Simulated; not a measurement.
## La2IClO2: complex band structure

Wanted: the relaxed cell of La2IClO2, its band edges and its decay constants. It is built by putting I for Br in the La2BrClO2 structure of space group P4mm, with the volume rescaled by atomic radii. The parent structure comes from the Materials Project.

Method: PBE DFT, plane waves, PAW files, in the first sound run; inputs show where later runs differ.

The structure was built from a prototype and need not be the compound's stable phase.

**1. Set-up**

It takes space group P4mm (No. 99, tetragonal). Conventional cell: a = 4.200 Å, b = 4.200 Å, c = 7.405 Å, α = 90.00°, β = 90.00°, γ = 90.00°. Nearest to La lie 4 O at 2.43 Å and 4 I at 3.35 Å and 2 Cl at 3.55 to 3.86 Å and 4 La at 3.85 Å. Nearest to La lie 4 O at 2.44 Å and 4 Cl at 3.28 Å and 2 I at 3.40 to 4.00 Å and 4 La at 3.85 Å. Nearest to I lie 6 La at 3.35 to 4.00 Å. Nearest to Cl lie 6 La at 3.28 to 3.86 Å and 4 O at 3.37 Å. Nearest to O lie 4 La at 2.43 to 2.44 Å. It derives from La2BrClO2. I for Br in the La2BrClO2 structure of space group P4mm. Farther neighbours and most contacts between anions are not listed.

**2. Cell and atoms at rest**

The substituted atoms don't fit the parent's cell, so cell and atoms relax together. A small smearing keeps the run stable in case the gap closes on the way.

input.yaml reads:

```yaml
crystal:
  lattice:
    - [4.1998225175, 0.0, 0.0]
    - [0.0, 4.1998225175, 0.0]
    - [0.0, 0.0, 7.4054931159]
  atoms:
    - { symbol: La, position: [0.0, 0.0, 0.161994] }
    - { symbol: La, position: [0.5, 0.5, 0.830482] }
    - { symbol: I, position: [0.5, 0.5, 0.370952] }
    - { symbol: Cl, position: [0.0, 0.0, 0.641386] }
    - { symbol: O, position: [0.5, 0.0, 0.997593] }
    - { symbol: O, position: [0.0, 0.5, 0.997593] }
kpoints:
  mp_grid: { grid: [6, 6, 4] }
scf:
  occupations: { method: gaussian, width: 0.03 }
hamiltonian:
  xc: pbe
output:
  forces: true
  stress: true
relax:
  f_tol: 0.02
  max_steps: 60
  cell: {}
```

The run is started by

```
$ dft run input.yaml --threads 2 --pin off --max-ram 4096MiB --backend cpu --events-out ev --progress --plain --runs-dir out
```

Numbers of over 12 decimals in the logs are rounded to 6 here.

Log:

```text
Engine: dft, x86_64-unknown-linux-gnu
Pseudopotentials: kind: paw
Pseudopotential: La, paw, valence charge 11, recommended cutoff 420 eV (normal), La.paw
Pseudopotential: I, paw, valence charge 17, recommended cutoff 420 eV (normal), I.paw
Pseudopotential: Cl, paw, valence charge 7, recommended cutoff 420 eV (normal), Cl.paw
Pseudopotential: O, paw, valence charge 6, recommended cutoff 420 eV (normal), O.paw
Functional definition: PBE
  parameter kappa = 0.804
  parameter beta = 0.066725
  exchange = pbe_x(kappa = kappa, mu = beta*pi^2/3)
  correlation = pbe_c(beta = beta)
Crystal: 6 atoms, lattice volume = 130.622 Å³
Basis set: ecut = 420 eV, 2533 PW (Γ), exchange–correlation on 60×60×100 points (8 copies of the dense FFT grid, shifted against one another)
Bands: 35, of which v1, the nominal top of the filled ones, is band 29 counted from 1 (28 counted from 0)
Symmetry: 8 space group operations
Space group: P4mm (ITA 99), of the structure as read, at distance tolerance 5.1e-5 Å
k-points: 30 of 144 (time reversal used)
Non-local potential: La, projectors of the file, l = 0: 3, l = 1: 2, l = 2: 2, l = 3: 3
Non-local potential: I, projectors of the file, l = 0: 2, l = 1: 2, l = 2: 2, l = 3: 2
Non-local potential: Cl, projectors of the file, l = 0: 2, l = 1: 2, l = 2: 2
Non-local potential: O, projectors of the file, l = 0: 2, l = 1: 2, l = 2: 1
PAW form: soft (Blöchl's): semilocal exchange-correlation on the pseudo side does not see the compensation charge
PAW one-centre angular grid: La, 590 points (default); XC on 64 Gauss nodes
PAW one-centre angular grid: I, 590 points (default); XC on 64 Gauss nodes
PAW one-centre angular grid: Cl, 110 points (default); XC on 64 Gauss nodes
PAW one-centre angular grid: O, 110 points (default); XC on 64 Gauss nodes
Initial density: superposition of atomic densities (neutral atoms: chi_scale 0, normalization atom), corrected by the library's trained network
Initial wavefunctions: pseudopotential atomic-orbital guess
Functional: x = pbe(κ = 0.804, μ = 0.219515), c = pbe(β = 0.066725)
SCF iter   1: F=—  HF=-22239.944488 eV  |F-HF|=—  |Δ(HF+E_count)|=         —  Δρ=2.18e-3  dr2=2.50e-3  ethr=1.77e-3  ⟨swp⟩=7.6  Hψ=4968  notcnv=0
preconditioner: auto → Resta (q_TF=auto, 2.383 Å⁻¹)  ε∞=4.5  [insulator: Δε(μ)=3.209 eV  Ē_g=11.529 eV  σ=0.030 eV  W_gap=1.00  n_scr=36 (ndim 8)  ℏωp=21.6 eV  f_vac=0.000  D(μ)=0.00/eV (n_scr^D=0)  ε∞_Penn≈4.5]
SCF iter   2: F=—  HF=-22239.944692 eV  |F-HF|=—  |Δ(HF+E_count)|=   2.04e-4  Δρ=1.17e-3  dr2=8.01e-4  ethr=4.32e-6  ⟨swp⟩=3.6  Hψ=2436  notcnv=0  defer=7
SCF iter   3: F=—  HF=-22239.945848 eV  |F-HF|=—  |Δ(HF+E_count)|=   1.16e-3  Δρ=6.62e-4  dr2=4.58e-4  ethr=1.38e-6  ⟨swp⟩=2.6  Hψ=1867  notcnv=0  defer=7
SCF iter   4: F=—  HF=-22239.945796 eV  |F-HF|=—  |Δ(HF+E_count)|=   5.23e-5  Δρ=9.76e-5  dr2=1.38e-5  ethr=7.90e-7  ⟨swp⟩=2.1  Hψ=1681  notcnv=0  defer=7
SCF iter   5: F=—  HF=-22239.945751 eV  |F-HF|=—  |Δ(HF+E_count)|=   4.49e-5  Δρ=4.34e-5  dr2=2.70e-6  ethr=2.38e-8  ⟨swp⟩=2.0  Hψ=1920  notcnv=0  defer=17
SCF iter   6: F=—  HF=-22239.945752 eV  |F-HF|=—  |Δ(HF+E_count)|=   1.04e-6  Δρ=1.35e-5  dr2=2.92e-7  ethr=4.65e-9  ⟨swp⟩=2.0  Hψ=1453  notcnv=0  defer=17
SCF iter   7: F=-22239.945752 eV  HF=-22239.945752 eV  |F-HF|=7.73e-9  |Δ(HF+E_count)|=   2.04e-7  Δρ=2.67e-6  dr2=9.83e-9  ethr=1.72e-10  ⟨swp⟩=5.0  Hψ=4064  notcnv=0
SCF 1 converged in 7 iterations: F = -22239.945752 eV  dr2 = 9.83e-9
  greatest PAW one-centre occupation: 0.999 electrons in one spin orbital (limit 2), on the I atom at site 2 (counted from 0), in its partial waves of l = 2
relax step   1: F+E_penalty+E_count = -22239.94575216 eV  Δ(F+E_penalty+E_count) = +0.000e0 eV  max|allowed force component| = 1.153e0 eV/Å  Δτ_max = 0.0000 Å  P = +0.326 GPa  Ω = 130.622 Å³  (7 SCF iters, dr2 threshold 1.00e-7 eV, accepted)
Crystal: 6 atoms, lattice volume = 134.395 Å³
Basis set: ecut = 420 eV, 2589 PW (Γ), exchange–correlation on 60×60×100 points (8 copies of the dense FFT grid, shifted against one another)
Initial density: handed on by an earlier stage of this run
Initial wavefunctions: those handed on with the density
iter 1 solved again at ethr=5.11e-4 eV; its pass at ethr=3.10e-3 eV (dr2=2.97e-1 eV) is discarded
SCF iter   1: F=—  HF=-22240.048798 eV  |F-HF|=—  |Δ(HF+E_count)|=         —  Δρ=1.36e-2  dr2=3.02e-1  ethr=5.11e-4  ⟨swp⟩=1.0  Hψ=8096  notcnv=0
preconditioner: auto → Resta (q_TF=auto, 2.372 Å⁻¹)  ε∞=4.3  [insulator: Δε(μ)=3.489 eV  Ē_g=11.624 eV  σ=0.030 eV  W_gap=1.00  n_scr=36 (ndim 8)  ℏωp=21.2 eV  f_vac=0.004  D(μ)=0.00/eV (n_scr^D=0)  ε∞_Penn≈4.3]
SCF iter   2: F=—  HF=-22239.993621 eV  |F-HF|=—  |Δ(HF+E_count)|=   5.52e-2  Δρ=6.55e-3  dr2=5.67e-2  ethr=5.11e-4  ⟨swp⟩=4.6  Hψ=1930  notcnv=0  defer=2
SCF iter   3: F=—  HF=-22239.984681 eV  |F-HF|=—  |Δ(HF+E_count)|=   8.94e-3  Δρ=3.55e-3  dr2=1.82e-2  ethr=9.78e-5  ⟨swp⟩=4.7  Hψ=2333  notcnv=0  defer=19
SCF iter   4: F=—  HF=-22239.982128 eV  |F-HF|=—  |Δ(HF+E_count)|=   2.55e-3  Δρ=7.65e-4  dr2=7.57e-4  ethr=3.13e-5  ⟨swp⟩=3.9  Hψ=1979  notcnv=0  defer=20
SCF iter   5: F=—  HF=-22239.982332 eV  |F-HF|=—  |Δ(HF+E_count)|=   2.04e-4  Δρ=1.76e-4  dr2=4.79e-5  ethr=1.31e-6  ⟨swp⟩=2.2  Hψ=1788  notcnv=0  defer=20
SCF iter   6: F=—  HF=-22239.982264 eV  |F-HF|=—  |Δ(HF+E_count)|=   6.81e-5  Δρ=5.42e-5  dr2=3.73e-6  ethr=8.27e-8  ⟨swp⟩=2.0  Hψ=1916  notcnv=0  defer=20
SCF iter   7: F=-22239.982268 eV  HF=-22239.982268 eV  |F-HF|=1.45e-7  |Δ(HF+E_count)|=   4.38e-6  Δρ=9.56e-6  dr2=1.56e-7  ethr=1.03e-9  ⟨swp⟩=5.0  Hψ=4397  notcnv=0
SCF 2 converged in 7 iterations: F = -22239.982268 eV  dr2 = 1.56e-7
relax step   2: F+E_penalty+E_count = -22239.98226839 eV  Δ(F+E_penalty+E_count) = -3.652e-2 eV  max|allowed force component| = 1.495e0 eV/Å  Δτ_max = 0.1957 Å  P = +2.186 GPa  Ω = 134.395 Å³  energy of the carried Pulay correction = -4.236e-3 eV  (7 SCF iters, dr2 threshold 6.00e-7 eV, accepted)
Crystal: 6 atoms, lattice volume = 135.182 Å³
Basis set: ecut = 420 eV, 2605 PW (Γ), exchange–correlation on 60×60×100 points (8 copies of the dense FFT grid, shifted against one another)
iter 1 solved again at ethr=1.50e-4 eV; its pass at ethr=3.10e-3 eV (dr2=8.68e-2 eV) is discarded
SCF iter   1: F=—  HF=-22240.151400 eV  |F-HF|=—  |Δ(HF+E_count)|=         —  Δρ=6.59e-3  dr2=8.92e-2  ethr=1.50e-4  ⟨swp⟩=1.1  Hψ=7575  notcnv=0
preconditioner: auto → Resta (q_TF=auto, 2.369 Å⁻¹)  ε∞=4.4  [insulator: Δε(μ)=3.509 eV  Ē_g=11.569 eV  σ=0.030 eV  W_gap=1.00  n_scr=36 (ndim 8)  ℏωp=21.2 eV  f_vac=0.002  D(μ)=0.00/eV (n_scr^D=0)  ε∞_Penn≈4.4]
[...]
relax step   7: F+E_penalty+E_count = -22240.20021115 eV  Δ(F+E_penalty+E_count) = -5.748e-4 eV  max|allowed force component| = 1.011e-2 eV/Å  Δτ_max = 0.0113 Å  P = -0.034 GPa  Ω = 139.649 Å³  energy of the carried Pulay correction = -9.939e-3 eV  (6 SCF iters, dr2 threshold 1.82e-7 eV, accepted)
relax step   8: F+E_penalty+E_count = -22240.23114351 eV  Δ(F+E_penalty+E_count) = -3.093e-2 eV  max|allowed force component| = 1.078e-2 eV/Å  Δτ_max = 0.0000 Å  P = +0.274 GPa  Ω = 139.649 Å³  stress off target by 6.84e-1 GPa  SCF on the basis re-selected at this cell (its energy is not comparable with the rows above)  (8 SCF iters)
relax step   9: F+E_penalty+E_count = -22240.23741924 eV  Δ(F+E_penalty+E_count) = -6.276e-3 eV  max|allowed force component| = 4.879e-2 eV/Å  Δτ_max = 0.0407 Å  P = -0.013 GPa  Ω = 142.262 Å³  energy of the carried Pulay correction = -3.003e-3 eV  (6 SCF iters, dr2 threshold 6.00e-7 eV, accepted)
relax step  10: F+E_penalty+E_count = -22240.23780099 eV  Δ(F+E_penalty+E_count) = -3.817e-4 eV  max|allowed force component| = 4.628e-2 eV/Å  Δτ_max = 0.0166 Å  P = +0.053 GPa  Ω = 143.487 Å³  energy of the carried Pulay correction = -4.581e-3 eV  (7 SCF iters, dr2 threshold 1.49e-7 eV, accepted)
relax step  11: F+E_penalty+E_count = -22240.23767352 eV  Δ(F+E_penalty+E_count) = +1.275e-4 eV  max|allowed force component| = 1.442e-2 eV/Å  Δτ_max = 0.0168 Å  P = -0.009 GPa  Ω = 144.014 Å³  energy of the carried Pulay correction = -5.287e-3 eV  (6 SCF iters, dr2 threshold 1.34e-7 eV, accepted)
relax step  12: F+E_penalty+E_count = -22240.24530648 eV  Δ(F+E_penalty+E_count) = -7.633e-3 eV  max|allowed force component| = 1.472e-2 eV/Å  Δτ_max = 0.0000 Å  P = +0.021 GPa  Ω = 144.014 Å³  stress off target by 1.19e-1 GPa  SCF on the basis re-selected at this cell (its energy is not comparable with the rows above)  (7 SCF iters)
relax step  13: F+E_penalty+E_count = -22240.24517177 eV  Δ(F+E_penalty+E_count) = +1.347e-4 eV  max|allowed force component| = 9.870e-3 eV/Å  Δτ_max = 0.0181 Å  P = -0.002 GPa  Ω = 145.098 Å³  energy of the carried Pulay correction = -1.148e-3 eV  (7 SCF iters, dr2 threshold 3.51e-8 eV, accepted)
relax step  14: F+E_penalty+E_count = -22240.24442855 eV  Δ(F+E_penalty+E_count) = +7.432e-4 eV  max|allowed force component| = 1.004e-2 eV/Å  Δτ_max = 0.0210 Å  P = +0.025 GPa  Ω = 146.060 Å³  energy of the carried Pulay correction = -2.227e-3 eV  (10 SCF iters, accepted)
relax step  15: F+E_penalty+E_count = -22240.24701810 eV  Δ(F+E_penalty+E_count) = -2.590e-3 eV  max|allowed force component| = 1.018e-2 eV/Å  Δτ_max = 0.0000 Å  P = +0.032 GPa  Ω = 146.060 Å³  stress off target by 5.56e-2 GPa  SCF on the basis re-selected at this cell (its energy is not comparable with the rows above)  (6 SCF iters)
relax step  16: F+E_penalty+E_count = -22240.24660532 eV  Δ(F+E_penalty+E_count) = +4.128e-4 eV  max|allowed force component| = 2.000e-3 eV/Å  Δτ_max = 0.0084 Å  P = -0.001 GPa  Ω = 146.613 Å³  energy of the carried Pulay correction = -5.669e-4 eV  (7 SCF iters, dr2 threshold 7.74e-9 eV, accepted)
relax step  17: F+E_penalty+E_count = -22240.24613341 eV  Δ(F+E_penalty+E_count) = +4.719e-4 eV  max|allowed force component| = 6.222e-3 eV/Å  Δτ_max = 0.0096 Å  P = -0.002 GPa  Ω = 147.103 Å³  energy of the carried Pulay correction = -1.086e-3 eV  (9 SCF iters, accepted)
iter 1 solved again at ethr=8.94e-7 eV; its pass at ethr=3.10e-3 eV (dr2=5.19e-4 eV) is discarded
SCF iter   1: F=—  HF=-22240.246124 eV  |F-HF|=—  |Δ(HF+E_count)|=         —  Δρ=1.72e-4  dr2=1.27e-6  ethr=8.94e-7  ⟨swp⟩=4.4  Hψ=7940  notcnv=0
eigensolver tolerance schedule: the retry pair's looser diagonalisation over-reported the residual by 408.07 of it (diagonalisation noise at 0.13 of the residual, at the tolerance the schedule requests for it); recorded, not acted on — ethr = c·dr2/N_el stays at c = 1.0e-1
preconditioner: auto → Resta (q_TF=auto, 2.336 Å⁻¹)  ε∞=4.1  [insulator: Δε(μ)=3.386 eV  Ē_g=11.504 eV  σ=0.030 eV  W_gap=1.00  n_scr=38 (ndim 8)  ℏωp=20.3 eV  f_vac=0.051  D(μ)=0.00/eV (n_scr^D=0)  ε∞_Penn≈4.1]
SCF iter   2: F=—  HF=-22240.246955 eV  |F-HF|=—  |Δ(HF+E_count)|=   8.30e-4  Δρ=8.68e-5  dr2=3.61e-7  ethr=2.19e-9  ⟨swp⟩=2.5  Hψ=1979  notcnv=0
SCF iter   3: F=—  HF=-22240.247215 eV  |F-HF|=—  |Δ(HF+E_count)|=   2.60e-4  Δρ=2.33e-5  dr2=1.27e-7  ethr=6.22e-10  ⟨swp⟩=2.0  Hψ=1710  notcnv=0
SCF iter   4: F=—  HF=-22240.247231 eV  |F-HF|=—  |Δ(HF+E_count)|=   1.62e-5  Δρ=1.57e-6  dr2=1.39e-9  ethr=2.19e-10  ⟨swp⟩=2.0  Hψ=1707  notcnv=0
SCF iter   5: F=—  HF=-22240.247231 eV  |F-HF|=—  |Δ(HF+E_count)|=   5.22e-8  Δρ=3.65e-7  dr2=2.61e-10  ethr=2.39e-12  ⟨swp⟩=2.0  Hψ=1743  notcnv=0
SCF iter   6: F=-22240.247231 eV  HF=-22240.247231 eV  |F-HF|=6.55e-11  |Δ(HF+E_count)|=  7.89e-10  Δρ=1.21e-7  dr2=4.59e-11  ethr=1.00e-12  ⟨swp⟩=5.0  Hψ=4170  notcnv=0
SCF 18 converged in 6 iterations: F = -22240.247231 eV  dr2 = 4.59e-11
relax step  18: F+E_penalty+E_count = -22240.24723110 eV  Δ(F+E_penalty+E_count) = -1.098e-3 eV  max|allowed force component| = 6.237e-3 eV/Å  Δτ_max = 0.0000 Å  P = +0.001 GPa  Ω = 147.103 Å³  stress off target by 7.46e-3 GPa  SCF on the basis re-selected at this cell (its energy is not comparable with the rows above)  (6 SCF iters)
basis re-selected at this cell: Δ(F+E_penalty+E_count) = -1.098e-3 eV, ΔP = +0.002 GPa vs the last step (what re-selecting the basis moved, of the pressure what is left beyond the Pulay correction that the steps carried, after the strain that the cell walked since its last selection, with what the two solves' SCF thresholds leave and, on support functions, any second-order correction that the steps lacked; it is no m [...]
SCF converged after 6 iterations
Free energy (F): -22240.247231 eV
Harris-Foulkes:  -22240.247231 eV  (|F-HF|=6.55e-11)
Internal energy: -22240.247231 eV  (E = F + TS)
E sigma→0 (E₀):  -22240.247231 eV
Fermi energy:    8.657530 eV
--- Per-component energies (eV) ---
  E_band       = -479.922203
  E_kinetic    = 1085.029826
  E_local      = -4260.336931  (includes V_loc(G=0)·N_el)
  E_nonlocal   = 226.619884
  E_hartree    = 1909.977272
  E_xc         = -663.425948
  E_vxc        = -736.576925  (∫ρ·V_xc dr)
  E_paw        = -16626.307701  (= ΣΔE_a)
  E_vpaw       = -614.617796  (= ΣTr[D̂ρ^β])
  E_aug_tail   = 0.004950  (compensation charges beyond the density's cutoff)
  E_ewald      = -3911.808584
  E_smearing   = -0.000000  (= −TS)
  E_closure    = 0.000000  (closes the sum)
  Σ components = -22240.247231   (vs F -22240.247231, Δ=0.00e0)
--- Forces (eV/Å), atoms counted from 1 ---
  atom   1  La    -0.00000000    -0.00000000    -0.00623723
  atom   2  La     0.00000000     0.00000000     0.00433921
  atom   3  I     -0.00000000     0.00000000     0.00076343
  atom   4  Cl    -0.00000000     0.00000000    -0.00086894
  atom   5  O     -0.00000000     0.00000000     0.00100165
  atom   6  O      0.00000000    -0.00000000     0.00100165
  max |Σ_I F_I| component: 2.32e-7 eV/Å
--- Stress (GPa, compression-positive) ---
       -0.002516       0.000000       0.000000
        0.000000      -0.002516      -0.000000
        0.000000      -0.000000       0.007459
  P = ⅓ Tr σ = 0.0008 GPa (0.008 kbar)
--- Relaxed structure (14 steps of the walk, 14 accepted, 4 SCFs on fresh bases) ---
  F+E_penalty+E_count = -22240.24723110 eV   max|allowed force component| = 6.237e-3 eV/Å   (the final SCF, on the basis selected at the relaxed cell)
  cell:  # Å, volume = 147.1035 Å³
    - [4.113085, 0, 1.349026558142783e-16]
    - [0, 4.113085, 0]
    - [2.3787212073522223e-16, 0, 8.695361]
  atoms:
    - { symbol: La, position: [-1.1747884483275991e-17, 0, 0.127702] }
    - { symbol: La, position: [0.500000, 0.500000, 0.847849] }
    - { symbol: I, position: [0.500000, 0.500000, 0.352751] }
    - { symbol: Cl, position: [1.6949474250544194e-17, 0, 0.690861] }
    - { symbol: O, position: [0.5, 0, 0.990419] }
    - { symbol: O, position: [-2.4577982625761244e-18, 0.500000, 0.990419] }
```

Wall time 41 s (2 threads of AMD EPYC 9R45, shared host); peak memory 0.54 GiB; 79 s of CPU time.

The steps of the relaxation:

```
step  energy less that of the first step (eV)  largest force component (eV/Å)  pressure (GPa)  volume (Å³)
   1                                   0.0000                          1.1529            0.33       130.62
   2                                  -0.0365                          1.4947            2.19       134.40
   3                                  -0.1856                          0.3386            0.44       135.18
   4                                  -0.2315                          0.3271            0.02       136.67
   5                                  -0.2513                          0.2024           -0.04       139.04
   6                                  -0.2539                          0.0540           -0.05       139.31
   7                                  -0.2545                          0.0101           -0.03       139.65
  8*                                  -0.2854                          0.0108            0.27       139.65
   9                                  -0.2917                          0.0488           -0.01       142.26
  10                                  -0.2920                          0.0463            0.05       143.49
  11                                  -0.2919                          0.0144           -0.01       144.01
 12*                                  -0.2996                          0.0147            0.02       144.01
  13                                  -0.2994                          0.0099            0.00       145.10
  14                                  -0.2987                          0.0100            0.02       146.06
 15*                                  -0.3013                          0.0102            0.03       146.06
  16                                  -0.3009                          0.0020            0.00       146.61
  17                                  -0.3004                          0.0062            0.00       147.10
 18*                                  -0.3015                          0.0062            0.00       147.10
```

Relaxation steps marked * repeat the geometry before them on a plane-wave basis chosen anew for their cell, so energy and pressure can jump there.

The run keeps the 8 symmetry operations that it works with, so distortions that break them were not tested.

```
     cell as run  before  after   change
           a (Å)   4.200  4.113   -2.1 %
           b (Å)   4.200  4.113   -2.1 %
           c (Å)   7.405  8.695  +17.4 %
volume (Å³/atom)   21.77  24.52  +12.6 %
```

The atoms that moved most (Å, as changes of fractional coordinates times the final cell):

```
atom     dx     dy      dz  length
 Cl4  0.000  0.000   0.430   0.430
 La1  0.000  0.000  -0.298   0.298
  I3  0.000  0.000  -0.158   0.158
 La2  0.000  0.000   0.151   0.151
  O5  0.000  0.000  -0.062   0.062
  O6  0.000  0.000  -0.062   0.062
```

Final coordinates:

```xyz
6
Lattice="4.1131 0.0000 0.0000 0.0000 4.1131 0.0000 0.0000 0.0000 8.6954" Properties=species:S:1:pos:R:3 pbc="T T T"
La    0.0000    0.0000    1.1104
La    2.0565    2.0565    7.3724
I     2.0565    2.0565    3.0673
Cl    0.0000    0.0000    6.0073
O     2.0565    0.0000    8.6120
O     0.0000    2.0565    8.6120
```

This step gave:

```
free energy  : -22240.2472 eV
Fermi energy : 8.658 eV
pressure     : 8.09e-4 GPa
```

The largest force component on a free atom ends at 0.0062 eV/Å.

[end of part 1 of 4]

[Logs are printed without paths, hosts, clocks, repeated set-up lines and the standing remarks that a program may print on its own settings, such as how far it seeks lower states.]

[Hosts, paths, dates, database ids (printed as entryN), source tags and the programs' standing remarks are cut or masked in the printed files.]
